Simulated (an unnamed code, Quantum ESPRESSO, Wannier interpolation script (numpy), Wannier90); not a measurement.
# honeycomb sheet of Sb: topological class of the filled bands

Aim: the topological invariants of the filled bands of honeycomb sheet of Sb with spin–orbit coupling.

Method: PBE, plane waves, spinors with spin–orbit coupling, in the unnamed code.

**1. Starting point**

The cell holds 2 atoms: 2 Sb. Its edges and angles: a = 4.054 Å, b = 4.054 Å, c = 14.500 Å, α = 90.0°, β = 90.0°, γ = 120.0°. own sheet built from covalent radii, 13 A of vacuum; start for a relaxation. Vacuum lies along c.

As a file:

```cif
data_structure
_symmetry_space_group_name_H-M 'P 1'
_symmetry_Int_Tables_number 1
_cell_length_a 4.0540
_cell_length_b 4.0540
_cell_length_c 14.5000
_cell_angle_alpha 90.000
_cell_angle_beta 90.000
_cell_angle_gamma 120.000
_cell_volume 206.38
loop_
_atom_site_label
_atom_site_type_symbol
_atom_site_fract_x
_atom_site_fract_y
_atom_site_fract_z
_atom_site_occupancy
Sb1 Sb 0.33333 0.66667 0.55172 1
Sb2 Sb 0.66667 0.33333 0.44828 1
```

 

**2. Coarse relaxation**

The built sheet is only a guess, so atoms and in-plane cell are relaxed first, cheaply: no spin–orbit coupling and a coarse mesh. The height of the cell is held.

File input.yaml:

```yaml
crystal:
  lattice:
    - [4.054035, 0.0, 0.0]
    - [-2.027018, 3.510897, 0.0]
    - [0.0, 0.0, 14.5]
  atoms:
    - { symbol: Sb, position: [0.33333333, 0.66666667, 0.55172414] }
    - { symbol: Sb, position: [0.66666667, 0.33333333, 0.44827586] }
kpoints:
  mp_grid: { grid: [5, 5, 1] }
scf:
  occupations: { method: fermi_dirac, width: 0.05 }
  max_iter: 100
hamiltonian:
  xc: pbe
relax:
  adjacent_minimum: "off"
  f_tol: 0.05
  max_steps: 40
  cell: { fix: [c, alpha, beta] }
```

Run with:

```console
$ dft run input.yaml --threads 4 --pin off --max-ram 10240MiB --backend cpu --events-out ev --progress --plain --runs-dir out
```

Numbers of over 12 decimals in the logs are rounded to 6 here.

Log:

```text
Engine: dft, aarch64-unknown-linux-gnu
Pseudopotentials: kind: paw
Pseudopotential: Sb, paw, valence charge 15, recommended cutoff 420 eV (normal), Sb.paw
Functional definition: PBE
  parameter kappa = 0.804
  parameter beta = 0.066725
  exchange = pbe_x(kappa = kappa, mu = beta*pi^2/3)
  correlation = pbe_c(beta = beta)
Crystal: 2 atoms, lattice volume = 206.383 Å³
[...]
--- Relaxed structure (4 steps of the walk, 3 accepted, 1 SCFs on fresh bases) ---
  F+E_penalty+E_count = -12968.77801407 eV   max|allowed force component| = 2.862e-2 eV/Å   (the final SCF, on the basis selected at the relaxed cell)
  cell:  # Å, volume = 214.6882 Å³
    - [4.134802, 2.944263310556366e-7, 0]
    - [-2.067401, 3.580844, 0]
    - [0, 0, 14.5]
  atoms:
    - { symbol: Sb, position: [0.333333, 0.666667, 0.556200] }
    - { symbol: Sb, position: [0.666667, 0.333333, 0.443800] }
[key lines of the parts left out:]
SCF converged after 5 iterations
Free energy (F): -12968.778014 eV
Fermi energy:    -0.150996 eV
P = ⅓ Tr σ = 0.0029 GPa (0.029 kbar)
```

The job ended after 1.7 s (4 threads of Arm Neoverse V2, shared host; peak memory 0.42 GiB).

Step by step:

| step | energy less that of the first step (eV) | largest force component (eV/Å) | pressure (GPa) | volume (Å³) |
| --- | --- | --- | --- | --- |
| 1 | 0.0000 | 1.5438 | 1.68 | 206.38 |
| 2 | 0.1347 | 1.9484 | -1.24 | 208.67 |
| 3 | -0.1302 | 0.2265 | -0.11 | 213.73 |
| 4 | -0.1334 | 0.0285 | 0.01 | 214.69 |
| 5* | -0.1339 | 0.0286 | 0.00 | 214.69 |

Relaxation steps marked * repeat the geometry before them on a plane-wave basis chosen anew for their cell, so energy and pressure can jump there. Relaxation step 2 was tried and not accepted.

Forces are held to the 12 operations that the run works with; a distortion that breaks them can't arise in this run.

| cell as run | before | after | change |
| --- | --- | --- | --- |
| a (Å) | 4.054 | 4.135 | +2.0 % |
| b (Å) | 4.054 | 4.135 | +2.0 % |

The atoms that moved most (Å, along periodic axes as changes of fractional coordinates times the final cell, across vacuum about the mean position):

| atom | dx | dy | dz | length |
| --- | --- | --- | --- | --- |
| Sb1 | 0.000 | 0.000 | 0.065 | 0.065 |
| Sb2 | 0.000 | 0.000 | -0.065 | 0.065 |

The relaxed structure:

```xyz
2
Lattice="4.1348 0.0000 0.0000 -2.0674 3.5808 0.0000 0.0000 0.0000 14.5000" Properties=species:S:1:pos:R:3
Sb    0.0000    2.3872    8.0649
Sb    2.0674    1.1936    6.4351
```

**3. Relaxation**

A finer mesh and a tighter force limit carry the relaxation on; a new start also renews the basis for the changed cell.

File input.yaml:

```yaml
crystal:
  lattice:
    - [4.1348022659, 2.944e-07, 0.0]
    - [-2.0674013879, 3.5808436547, 0.0]
    - [0.0, 0.0, 14.5]
  atoms:
    - { symbol: Sb, position: [0.3333333333, 0.6666666667, 0.5561996946] }
    - { symbol: Sb, position: [0.6666666667, 0.3333333333, 0.4438003054] }
kpoints:
  mp_grid: { grid: [7, 7, 1] }
scf:
  occupations: { method: fermi_dirac, width: 0.05 }
  max_iter: 100
hamiltonian:
  xc: pbe
relax:
  adjacent_minimum: "off"
  f_tol: 0.01
  max_steps: 60
  cell: { fix: [c, alpha, beta] }
```

Log:

```text
[...]
Crystal: 2 atoms, lattice volume = 214.688 Å³
Basis set: ecut = 420 eV, 4129 PW (Γ), exchange–correlation on 60×60×200 points (8 copies of the dense FFT grid, shifted against one another)
Bands: 19, of which v1, the nominal top of the filled ones, is band 15 counted from 1 (14 counted from 0)
Symmetry: 12 space group operations
[...]
k-points: 8 of 49
[...]
0.000000       0.000118      -0.000000
        0.000000       0.000000      -0.000376
  P = ⅓ Tr σ = -0.0000 GPa (-0.000 kbar)
--- Relaxed structure (4 steps of the walk, 3 accepted, 1 SCFs on fresh bases) ---
[...]
cell:  # Å, volume = 213.9105 Å³
    - [4.127306, 2.9386175095674024e-7, 0]
    - [-2.063653, 3.574352, 0]
    - [0, 0, 14.5]
  atoms:
    - { symbol: Sb, position: [0.333333, 0.666667, 0.556243] }
    - { symbol: Sb, position: [0.666667, 0.333333, 0.443757] }
[key lines of the parts left out:]
SCF converged after 5 iterations
Free energy (F): -12968.814693 eV
Fermi energy:    -0.210595 eV
```

Elapsed: 1.9 s, on 4 threads; peak memory 0.45 GiB.

Relaxation path:

| step | energy less that of the first step (eV) | largest force component (eV/Å) | pressure (GPa) | volume (Å³) |
| --- | --- | --- | --- | --- |
| 1 | 0.0000 | 0.0123 | -0.04 | 214.69 |
| 2 | -0.0001 | 0.0121 | 0.00 | 214.09 |
| 3 | -0.0002 | 0.0169 | 0.00 | 213.71 |
| 4 | -0.0002 | 0.0000 | 0.00 | 213.91 |
| 5* | -0.0001 | 0.0000 | 0.00 | 213.91 |

Relaxation steps marked * repeat the geometry before them on a plane-wave basis chosen anew for their cell, so energy and pressure can jump there. Relaxation step 3 was tried and not accepted.

Forces are held to the 12 operations that the run works with; a distortion that breaks them can't arise in this run.

| cell as run | before | after | change |
| --- | --- | --- | --- |
| a (Å) | 4.135 | 4.127 | -0.2 % |
| b (Å) | 4.135 | 4.127 | -0.2 % |

Final coordinates:

```cif
data_structure
_symmetry_space_group_name_H-M 'P 1'
_symmetry_Int_Tables_number 1
_cell_length_a 4.1273
_cell_length_b 4.1273
_cell_length_c 14.5000
_cell_angle_alpha 90.000
_cell_angle_beta 90.000
_cell_angle_gamma 120.000
_cell_volume 213.91
loop_
_atom_site_label
_atom_site_type_symbol
_atom_site_fract_x
_atom_site_fract_y
_atom_site_fract_z
_atom_site_occupancy
Sb1 Sb 0.33333 0.66667 0.55624 1
Sb2 Sb 0.66667 0.33333 0.44376 1
```

**4. SCF on spinors, the unnamed code**

Spin–orbit coupling can change the order of the bands, so the run uses two-component states.

File input.yaml:

```yaml
crystal:
  lattice:
    - [4.1273064121, 2.939e-07, 0.0]
    - [-2.0636534606, 3.5743520552, 0.0]
    - [0.0, 0.0, 14.5]
  atoms:
    - { symbol: Sb, position: [0.3333333333, 0.6666666667, 0.5562429193] }
    - { symbol: Sb, position: [0.6666666667, 0.3333333333, 0.4437570807] }
kpoints:
  mp_grid: { grid: [6, 6, 1] }
  band_path:
    path:
      - [0.0, 0.0, 0.0]
      - [0.5, 0.0, 0.0]
      - [0.3333333333, 0.3333333333, 0.0]
      - [0.0, 0.0, 0.0]
    npoints: 15
scf:
  occupations: { method: fermi_dirac, width: 0.05 }
  n_extra_bands: 8
  max_iter: 120
hamiltonian:
  xc: pbe
magnetization:
  noncollinear: true
  spin_orbit: true
output:
  write_bands: true
  eigenvalues: true
checkpoint:
  write: ck
```

Log:

```text
[...]
non-collinear run that drives no moment, with spin-orbit: no starting moment large enough to seed its density (crystal.atoms[].spin), no starting occupations that ask for one, no magnetisation constraint and no magnetic field, so the semilocal B_xc is pinned to zero
Crystal: 2 atoms, lattice volume = 213.910 Å³
Basis set: ecut = 420 eV, 4105 PW (Γ)
[...]
k-point 0: bands = [... 26 lower, -0.9070, -0.9070, -0.5693, -0.5693, 0.6798, 0.6798, 1.7445, 1.7445, ... 4 higher]
  k-point 1: bands = [... 26 lower, -1.5361, -1.5361, -1.1297, -1.1297, 0.9243, 0.9243, 2.3473, 2.3473, ... 4 higher]
  k-point 2: bands = [... 26 lower, -2.1861, -2.1861, -1.5696, -1.5696, 0.4829, 0.4829, 2.2570, 2.2570, ... 4 higher]
  k-point 6: bands = [... 26 lower, -2.6940, -2.6940, -2.5149, -2.5149, 0.7226, 0.7226, 2.7015, 2.7015, ... 4 higher]
[key lines of the parts left out:]
SCF converged after 7 iterations
Magnetization: |M| = 0.0000 μB,  M = (+0.0000, +0.0000, +0.0000) μB
Free energy (F): -12973.629400 eV
Fermi energy:    -0.088143 eV
```

Elapsed: 10 s, on 4 threads; peak memory 0.86 GiB.

Read from the output:

- Fermi energy: -0.08814 eV
- gap, the smaller of mesh and path: 1.034 eV

The run, held to time reversal, converged; its Fermi energy lies at -0.09 eV on this program's zero.

**5. Topological invariants**

The run restarts from the converged density, follows the filled states over planes of the zone, and reads parities where the symmetry of the state allows it.

input.yaml, the sections that differ from step 4:

```yaml
kpoints:
  mp_grid: { grid: [6, 6, 1] }
checkpoint:
  read: ck
output:
  topological_invariants: true
# crystal, scf, hamiltonian, magnetization: as in step 4
```

Log:

```text
[...]
Crystal: 2 atoms, lattice volume = 213.910 Å³
Basis set: ecut = 420 eV, 4105 PW (Γ)
Bands: 38, of which v1, the nominal top of the filled ones, is band 30 counted from 1 (29 counted from 0)
Symmetry: 12 space group operations + 12 with time reversal
[...]
k-points: 7 of 36
[...]
--- Topological invariants of the lowest 30 bands, as many as the electrons (of this functional, at the state reached) ---
  two sampled axes: the sheet's index is ν = 0
  bands 30 and 31 are separated throughout the plane, as estimated from the states at the SCF's k-points
  smallest direct gap kept (no minimum is searched for): 1.2492 eV, known to 1.7e-4 eV, at k = (0.0000, 0.0000, 0.0000) in reciprocal vectors
  plane       ν
  k3 = 0      0
[key lines of the parts left out:]
Converged-ψ floor refinement (derivative, response, wavefunction or occupation consumer): ⟨swp⟩=7.1  Hψ=1094  notcnv=0
SCF converged after 3 iterations
Magnetization: |M| = 0.0000 μB,  M = (+0.0000, +0.0000, +0.0000) μB
Free energy (F): -12973.629400 eV
Fermi energy:    -0.088154 eV
```

The job ended after 9.1 s (4 threads; peak memory 0.91 GiB; 35 s of CPU time).

Planes of the zone:

| normal | place | result |
| --- | --- | --- |
| b3 | centre | ν = 0 |

Odd-parity filled bands at the time-reversal-invariant points:

| k | odd bands |
| --- | --- |
| (0.0, 0.0, 0.0) | 12 |
| (0.0, 0.5, 0.0) | 16 |
| (0.5, 0.0, 0.0) | 16 |
| (0.5, 0.5, 0.0) | 16 |

The Z₂ index is 0: no edge states are protected by time reversal.

**6. Summary of results**

| Item | Value |
| --- | --- |
| direct gap between filled and empty bands | open |
| Z₂ index of the sheet | 0 |

In words: The Z₂ index is 0: no edge states are protected by time reversal.

[Logs and program files are shortened in this print: banners, set-up blocks, solver, clock and traceback lines can be left out without a mark of their own.]

[Logs are printed without paths, hosts, clocks, repeated set-up lines and the standing remarks that a program may print on its own settings, such as how far it seeks lower states.]

[Hosts, paths, dates, database ids (printed as entryN), source tags and the programs' standing remarks are cut or masked in the printed files.]

[Where a cell is said to come from a database of computed structures, the database is the Materials Project.]

[Lattice constants of own cells that a recipe calls measured were typed without a cited source.]

[This study's Quantum ESPRESSO runs used version 7.5.]
